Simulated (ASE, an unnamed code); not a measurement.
**Forces and charges in random wurtzite alloy of AlN and GaN (72 atoms)**

Wanted: forces, charges and levels of random wurtzite alloy of AlN and GaN (72 atoms).

Main program and level: unnamed code; Kohn-Sham DFT, PBEsol, PAW (set soft_2), plane waves.

### Step 1. The structure

The cell holds 72 atoms: 32 Ga, 36 N and 4 Al. Cell: a = 9.541 Å, b = 9.541 Å, c = 10.325 Å, α = 90.0°, β = 90.0°, γ = 120.0°. It derives from AlN (wurtzite) and GaN, repeated 3×3×2. Wurtzite AlN, 3 x 3 x 2 conventional cells, 32 of 36 Al sites given to Ga at random (x = 0.889), lattice by Vegard's rule (a = 3.18 Å, c = 5.162 Å); not relaxed, displaced by a Gaussian of 0.02 Å.

Structure file:

```cif
data_structure
_symmetry_space_group_name_H-M 'P 1'
_symmetry_Int_Tables_number 1
_cell_length_a 9.5412
_cell_length_b 9.5412
_cell_length_c 10.3248
_cell_angle_alpha 90.000
_cell_angle_beta 90.000
_cell_angle_gamma 120.000
_cell_volume 813.99
loop_
_atom_site_label
_atom_site_type_symbol
_atom_site_fract_x
_atom_site_fract_y
_atom_site_fract_z
_atom_site_occupancy
Ga1 Ga 0.00174 0.00209 0.00104 1
N2 N 0.11097 0.22507 0.06157 1
Ga3 Ga 0.11106 0.22216 0.24815 1
N4 N 0.99679 0.00156 0.31006 1
Ga5 Ga 0.00143 0.00159 0.49914 1
N6 N 0.10951 0.22443 0.56159 1
Al7 Al 0.11062 0.22395 0.74728 1
N8 N 0.00296 0.00467 0.81026 1
Ga9 Ga 0.99935 0.33635 0.00044 1
N10 N 0.10484 0.55231 0.06138 1
Ga11 Ga 0.10875 0.55464 0.24852 1
N12 N 0.99882 0.33455 0.31192 1
Ga13 Ga 0.00174 0.33772 0.49651 1
N14 N 0.11028 0.55478 0.56230 1
Al15 Al 0.10684 0.55215 0.74993 1
N16 N 0.99954 0.33495 0.81049 1
Ga17 Ga 0.99630 0.66499 0.99739 1
N18 N 0.11084 0.88760 0.05951 1
Ga19 Ga 0.10932 0.88932 0.25374 1
N20 N 0.99682 0.66461 0.31054 1
Ga21 Ga 0.99405 0.66394 0.50254 1
N22 N 0.11146 0.88868 0.56334 1
Ga23 Ga 0.11448 0.89010 0.74909 1
N24 N 0.00171 0.67029 0.80837 1
Al25 Al 0.33718 0.00104 0.00054 1
N26 N 0.44711 0.22272 0.06061 1
Ga27 Ga 0.44666 0.22701 0.24820 1
N28 N 0.33069 0.99883 0.31298 1
Ga29 Ga 0.33365 0.99808 0.50202 1
N30 N 0.44485 0.21938 0.55933 1
Ga31 Ga 0.44529 0.22201 0.74905 1
N32 N 0.33178 0.00002 0.81321 1
Ga33 Ga 0.33670 0.33259 0.99941 1
N34 N 0.44570 0.55824 0.06254 1
Ga35 Ga 0.44396 0.55235 0.24910 1
N36 N 0.33441 0.33680 0.31409 1
Ga37 Ga 0.33644 0.33558 0.50213 1
N38 N 0.44975 0.56212 0.56085 1
Ga39 Ga 0.45061 0.55954 0.75185 1
N40 N 0.33562 0.33569 0.80820 1
Ga41 Ga 0.32958 0.66641 0.99887 1
N42 N 0.44430 0.88882 0.06603 1
Ga43 Ga 0.44168 0.88618 0.25007 1
N44 N 0.33178 0.66652 0.31068 1
Al45 Al 0.33231 0.66557 0.50026 1
N46 N 0.44092 0.88824 0.56270 1
Ga47 Ga 0.44649 0.89161 0.74883 1
N48 N 0.33693 0.66967 0.81043 1
Ga49 Ga 0.67037 0.00340 0.00177 1
N50 N 0.78066 0.22514 0.05807 1
Ga51 Ga 0.77935 0.22243 0.24836 1
N52 N 0.66830 0.99816 0.31302 1
Ga53 Ga 0.66785 0.00376 0.50259 1
N54 N 0.77530 0.22580 0.56374 1
Ga55 Ga 0.78239 0.22058 0.75346 1
N56 N 0.66850 0.00348 0.81138 1
Ga57 Ga 0.66574 0.33304 0.99828 1
N58 N 0.77683 0.55571 0.06348 1
Ga59 Ga 0.77489 0.55350 0.24915 1
N60 N 0.66769 0.33261 0.30993 1
Ga61 Ga 0.66505 0.33264 0.49687 1
N62 N 0.77949 0.55817 0.56201 1
Ga63 Ga 0.77557 0.55488 0.74888 1
N64 N 0.66478 0.33157 0.81263 1
Ga65 Ga 0.66554 0.66649 0.00156 1
N66 N 0.78168 0.89608 0.06096 1
Ga67 Ga 0.77634 0.88648 0.24943 1
N68 N 0.66813 0.66565 0.31098 1
Ga69 Ga 0.66676 0.66096 0.50282 1
N70 N 0.78005 0.88809 0.55750 1
Ga71 Ga 0.77719 0.88965 0.74876 1
N72 N 0.66423 0.66570 0.81124 1
```

Before any run, some limits are plain. The host structure and its lattice constant were typed by rule, without a check against the phase diagram. Sampling is at Γ alone, for a cell whose shortest periodic width is 8 Å.

### Step 2. Plane-wave single point

The electrons are solved once, with the atoms held.

Contents of input.yaml:

```yaml
crystal:
  lattice:
    - [9.5412, 0.0, 0.0]
    - [-4.7706, 8.26292, 0.0]
    - [0.0, 0.0, 10.3248]
  atoms:
    - { symbol: Ga, position: [0.00174, 0.00209, 0.00104] }
    - { symbol: "N", position: [0.11097, 0.22507, 0.06157] }
    - { symbol: Ga, position: [0.11106, 0.22216, 0.24815] }
    - { symbol: "N", position: [0.99679, 0.00156, 0.31006] }
    [... 62 atom lines left out ...]
    - { symbol: Ga, position: [0.77634, 0.88648, 0.24943] }
    - { symbol: "N", position: [0.66813, 0.66565, 0.31098] }
    - { symbol: Ga, position: [0.66676, 0.66096, 0.50282] }
    - { symbol: "N", position: [0.78005, 0.88809, 0.5575] }
    - { symbol: Ga, position: [0.77719, 0.88965, 0.74876] }
    - { symbol: "N", position: [0.66423, 0.6657, 0.81124] }
kpoints:
  mp_grid: { grid: [1, 1, 1] }
hamiltonian:
  xc: pbesol
scf:
  occupations: { method: fermi_dirac, width: 0.05 }
output:
  forces: true
  stress: true
  populations: true
  dos:
    method: { smearing: { sigma: 0.08 } }
    de: 0.1
    projected: { site_lists: { Al: [Al], Ga: [Ga], "N": ["N"] } }
  eigenvalues: true
  write_density: true
  write_potential: true
  volumetric_format: npy
```

Started as:

```console
dft run input.yaml --threads 8 --pin off --max-ram 15872MiB --backend cpu --events-out ev --progress --plain --runs-dir out
```

Numbers of over 12 decimals in the logs are rounded to 6 here.

Log:

```text
Engine: dft, aarch64-unknown-linux-gnu
Pseudopotentials: kind: paw
Pseudopotential: Ga, paw, valence charge 13, recommended cutoff 420 eV (normal), Ga.paw
Pseudopotential: N, paw, valence charge 5, recommended cutoff 420 eV (normal), N.paw
Pseudopotential: Al, paw, valence charge 3, recommended cutoff 420 eV (normal), Al.paw
Functional definition: PBEsol
  exchange = pbesol_x
  correlation = pbesol_c
Crystal: 72 atoms, lattice volume = 813.988 Å³
Basis set: ecut = 420 eV, 15863 PW (Γ), exchange–correlation on 128×128×144 points (8 copies of the dense FFT grid, shifted against one another)
Bands: 376, of which v1, the nominal top of the filled ones, is band 304 counted from 1 (303 counted from 0)
Symmetry: 1 space group operations
Space group: P1 (ITA 1), of the structure as read, at distance tolerance 9.3e-5 Å
k-points: 1
Non-local potential: Ga, projectors of the file, l = 0: 2, l = 1: 2, l = 2: 3, l = 3: 1
Non-local potential: N, projectors of the file, l = 0: 2, l = 1: 2, l = 2: 1
Non-local potential: Al, projectors of the file, l = 0: 2, l = 1: 2, l = 2: 1
PAW form: soft (Blöchl's): semilocal exchange-correlation on the pseudo side does not see the compensation charge
PAW frozen core: Ga, regenerated for the run's functional, and the local potential with it (the file was generated under x = pbe(κ = 0.804, μ = 0.219515), c = pbe(β = 0.066725))
PAW frozen core: N, regenerated for the run's functional, and the local potential with it (the file was generated under x = pbe(κ = 0.804, μ = 0.219515), c = pbe(β = 0.066725))
PAW frozen core: Al, regenerated for the run's functional, and the local potential with it (the file was generated under x = pbe(κ = 0.804, μ = 0.219515), c = pbe(β = 0.066725))
PAW one-centre angular grid: Ga, 590 points (default); XC on 64 Gauss nodes
PAW one-centre angular grid: N, 110 points (default); XC on 64 Gauss nodes
PAW one-centre angular grid: Al, 110 points (default); XC on 64 Gauss nodes
Initial density: superposition of atomic densities (neutral atoms: chi_scale 0, normalization atom), corrected by the library's trained network
Initial wavefunctions: pseudopotential atomic-orbital guess
Functional: x = pbesol(κ = 0.804, μ = 0.123457), c = pbesol(β = 0.046)
SCF iter   1: F=—  HF=-135548.617310 eV  |F-HF|=—  |Δ(HF+E_count)|=         —  Δρ=8.51e-3  dr2=4.52e-1  ethr=1.77e-3  ⟨swp⟩=5.0  Hψ=1291  notcnv=0  defer=40
preconditioner: auto → Resta (q_TF=auto, 2.599 Å⁻¹)  ε∞=4.9  [insulator: Δε(μ)=1.972 eV  Ē_g=16.236 eV  σ=0.050 eV  W_gap=1.00  n_scr=236 (ndim 8)  ℏωp=32.1 eV  f_vac=0.004  D(μ)=0.00/eV (n_scr^D=0)  ε∞_Penn≈4.9]
SCF iter   2: F=—  HF=-135548.491073 eV  |F-HF|=—  |Δ(HF+E_count)|=   1.26e-1  Δρ=2.18e-3  dr2=2.27e-2  ethr=7.44e-5  ⟨swp⟩=3.0  Hψ=743  notcnv=0  defer=66
SCF iter   3: F=—  HF=-135548.489144 eV  |F-HF|=—  |Δ(HF+E_count)|=   1.93e-3  Δρ=8.54e-4  dr2=3.71e-3  ethr=3.74e-6  ⟨swp⟩=2.0  Hψ=403  notcnv=0  defer=66
SCF iter   4: F=—  HF=-135548.489510 eV  |F-HF|=—  |Δ(HF+E_count)|=   3.65e-4  Δρ=2.42e-4  dr2=3.44e-4  ethr=6.11e-7  ⟨swp⟩=2.0  Hψ=578  notcnv=0  defer=66
SCF iter   5: F=—  HF=-135548.489398 eV  |F-HF|=—  |Δ(HF+E_count)|=   1.12e-4  Δρ=8.22e-5  dr2=4.88e-5  ethr=5.66e-8  ⟨swp⟩=2.0  Hψ=614  notcnv=0  defer=66
SCF iter   6: F=—  HF=-135548.489760 eV  |F-HF|=—  |Δ(HF+E_count)|=   3.62e-4  Δρ=2.50e-5  dr2=5.69e-6  ethr=8.03e-9  ⟨swp⟩=2.0  Hψ=591  notcnv=0  defer=66
SCF iter   7: F=—  HF=-135548.489759 eV  |F-HF|=—  |Δ(HF+E_count)|=   7.77e-7  Δρ=8.22e-6  dr2=4.96e-7  ethr=9.37e-10  ⟨swp⟩=2.0  Hψ=679  notcnv=0  defer=66
SCF iter   8: F=-135548.489759 eV  HF=-135548.489759 eV  |F-HF|=4.80e-9  |Δ(HF+E_count)|=   8.09e-8  Δρ=2.30e-6  dr2=4.13e-8  ethr=1.64e-11  ⟨swp⟩=14.0  Hψ=2620  notcnv=0
SCF 1 converged in 8 iterations: F = -135548.489759 eV  dr2 = 4.13e-8
  greatest PAW one-centre occupation: 0.995 electrons in one spin orbital (limit 2), on the Ga atom at site 22 (counted from 0), in its partial waves of l = 2
SCF converged after 8 iterations
Free energy (F): -135548.489759 eV
Harris-Foulkes:  -135548.489759 eV  (|F-HF|=4.80e-9)
Internal energy: -135548.489759 eV  (E = F + TS)
E sigma→0 (E₀):  -135548.489759 eV
Entropy (-TS):   -0.000000 eV (-0.000 meV/atom)
Fermi energy:    10.451614 eV
--- Per-component energies (eV) ---
  E_band       = -209.250672
  E_kinetic    = 8545.882226
  E_local      = -66994.689852  (includes V_loc(G=0)·N_el)
  E_nonlocal   = 15442.249788
  E_hartree    = 30804.580844
  E_xc         = -4485.647971
  E_vxc        = -4710.070798  (∫ρ·V_xc dr)
  E_paw        = -68755.101197  (= ΣΔE_a)
  E_vpaw       = -14101.786128  (= ΣTr[D̂ρ^β])
  E_aug_tail   = 0.000755  (compensation charges beyond the density's cutoff)
  E_ewald      = -50134.467756
  E_core_change = 28.703404  (= ΣΔE_core)
  E_smearing   = -0.000000  (= −TS)
  E_closure    = -0.000000  (closes the sum)
  Σ components = -135548.489759   (vs F -135548.489759, Δ=0.00e0)
--- Forces (eV/Å), atoms counted from 1 ---
  atom   1  Ga     0.24906884    -0.03911835    -0.40568482
  atom   2  N      0.44005761     0.13957953    -0.18673356
  atom   3  Ga    -0.09936259     0.21614290     0.37929581
  atom   4  N      0.55000680    -0.00454950     0.17268781
  atom   5  Ga     0.02132402     0.01392363     0.05874768
  atom   6  N      0.37208097     0.09152432     0.48752177
  atom   7  Al     0.24630287     0.01959702     0.44166918
  atom   8  N     -0.16199109     0.35015912    -0.22626020
  atom   9  Ga     0.49748309    -0.40079947    -0.35940052
  atom  10  N      0.37434322     0.66375159    -0.19200062
  atom  11  Ga     0.03181264     0.31325025     0.29945864
  atom  12  N      0.28173993    -0.14516805    -0.46259827
  atom  13  Ga    -0.30336014    -0.52640488     0.58839989
  atom  14  N      0.56054974     0.60066640     0.43294908
[...]
atom  71  Ga     0.47217135     0.11293434    -0.07756372
  atom  72  N      0.81809822     0.58026669     0.35298149
  max |Σ_I F_I| component: 1.73e-4 eV/Å
--- Stress (GPa, compression-positive) ---
        0.442100       0.220307       0.165418
        0.220307       0.347571      -0.256684
        0.165417      -0.256683      -0.954443
  P = ⅓ Tr σ = -0.0549 GPa (-0.549 kbar)
--- Band table (eV) ---
  k-point 0: bands = ["-6.5746", "-6.0937", "-6.0014", "-5.9190", [... 360 levels ...], "17.6687", "17.7171", "17.8080", "17.8447", "17.8786", "17.8991", "17.9537", "18.0421", "18.0875", "18.2280", "18.5004", "18.5416"]
--- Löwdin populations: 72 sites ---
  site symbol       q [e]
     0     Ga     12.2475
     1      N      5.7275
     2     Ga     12.2334
[...]
71      N      5.7257
  spilling = 0.002421 (of n_electrons = 608.000000)
```

Run time: 7.1 s. Hardware: 8 threads of Arm Neoverse V2, shared host; peak memory 1.2 GiB.

Read from the output:

| Property | Result |
| --- | --- |
| free energy | -135548.4898 eV |
| free energy per atom | -1882.6179 eV/atom |
| SCF cycles | 8 |
| pressure | -0.05492 GPa |
| r.m.s. force component | 0.44 eV/Å |
| longest force | 1.499 eV/Å |
| Fermi energy | 10.45 eV |
| gap (highest filled to lowest empty level) | 2.022 eV |
| spilling of the projection | 0.002421 |

Length of the force by element:

```
element  coordination  atoms  mean length of the force (eV/Å)  spread  least  most
     Al           all      4                            0.561   0.199  0.266  0.79
     Ga           all     32                            0.624   0.329  0.064  1.50
      N           all     36                            0.778   0.273  0.171  1.36
```

Löwdin charges by element (they lack the spilled electrons, 0.020 e an atom on average):

```
element  coordination  atoms  mean charge (e)  spread   least    most
     Al           all      4             1.10  0.0032    1.10    1.11
     Ga           all     32            0.760  0.0053   0.752   0.770
      N           all     36           -0.757  0.0404  -0.868  -0.724
```

Charge against the make-up of the first shell:

```
Al neighbours of N  atoms  mean charge (e)
                 0     22           -0.727
                 1     12           -0.793
                 2      2           -0.865
```

States in the cell by windows of 1 eV, zero at the Fermi level; the larger projections on atomic orbitals stand beside the total:

```
from (eV)  to (eV)  total   N p  Ga p  Ga s   N s  Ga d
      -14      -13   35.1   0.9   3.7   1.9   5.5  22.3
      -13      -12   29.2   0.2   3.8   0.6  10.1  14.2
      -12       -9    0.0   0.0   0.0   0.0   0.0   0.0
       -9       -8    2.0   1.0   0.4   0.5   0.0   0.0
       -8       -7   14.9   8.2   0.7   5.5   0.1   0.2
       -7       -6   45.1  24.7   6.0   9.1   2.9   0.9
       -6       -5   20.9  12.6   4.8   1.1   0.9   0.4
       -5       -4   18.0  11.7   2.3   1.5   1.3   0.5
       -4       -3   39.3  30.1   6.5   0.6   0.4   0.7
       -3       -2   49.7  40.6   6.6   0.3   0.1   1.0
       -2       -1   25.4  22.8   1.5   0.0   0.0   0.7
       -1        0    0.7   0.6   0.0   0.0   0.0   0.0
        0        1    1.4   0.0   0.0   0.6   0.7   0.0
        1        2    0.6   0.0   0.0   0.2   0.3   0.0
        2        3    0.0   0.0   0.0   0.0   0.0   0.0
        3        4   43.9   4.7  17.0   6.0  10.2   0.1
        4        5   14.1   1.5   3.4   4.4   2.3   0.0
```

The curve was stored every 0.100 eV, coarse against its broadening of 0.08 eV, so these counts are rough.

Between -17 and -14 eV lie 328 more states.

The levels nearest the highest filled one (over half full), pooled over k-points and spins:

```
level less the highest filled one (eV)  occupation
                                -0.551           2
                                -0.521           2
                                -0.493           2
                               -0.0438           2
                               -0.0093           2
                                     0           2
                                  2.02           0
                                  4.24           0
                                  4.29           0
                                  4.33           0
                                  4.62           0
                                  4.65           0
```

Electrostatic potential energy in the ac plane at fractional y = 0.000, with atoms of Ga and N and Al within 0.2 Å of it. With pseudopotentials it is smooth inside the atoms' cores, unlike the true potential.

Ten even steps from '0' (-39 eV) to '9' (13 eV), each cell a mean:
```
556999867766899855556999855
668999986678999986668999976
789999997789999997789999998
148999971048999972148999972
018988950028988950028988960
368877885368877884368877884
999878899999877899999878999
999999999999999999999999999
999999999999999999999999999
789999987789999987789999998
557999865557999865557999865
556899755556899755556899755
556999855556999855556999855
668999986678999976678999976
789999997789999997789999997
159999971049999972038999971
028988950028989960017989950
368877884379878985368878874
999878999999888999999888999
999999999999999999999999999
999999999999999999999999999
789999998789999987789999987
557999876667999865557999865
556899867876899855556899755
```
Columns run along a (9.5 Å; values clipped at the 3rd and 97th percentile), rows up along c (10.3 Å). Atoms in or near the plane, at fractional coordinates: Ga at (0.00, 0.00), N at (0.00, 0.31), Ga at (0.00, 0.50), N at (0.00, 0.81), Al at (0.34, 0.00), N at (0.33, 0.31), Ga at (0.33, 0.50), N at (0.33, 0.81), Ga at (0.67, 0.00), N at (0.67, 0.31), Ga at (0.67, 0.50), N at (0.67, 0.81).

[end of part 1 of 2]

[Logs are printed without paths, hosts, clocks, repeated set-up lines and the standing remarks that a program may print on its own settings, such as how far it seeks lower states.]

[Hosts, paths, dates, database ids (printed as entryN), source tags and the programs' standing remarks are cut or masked in the printed files.]
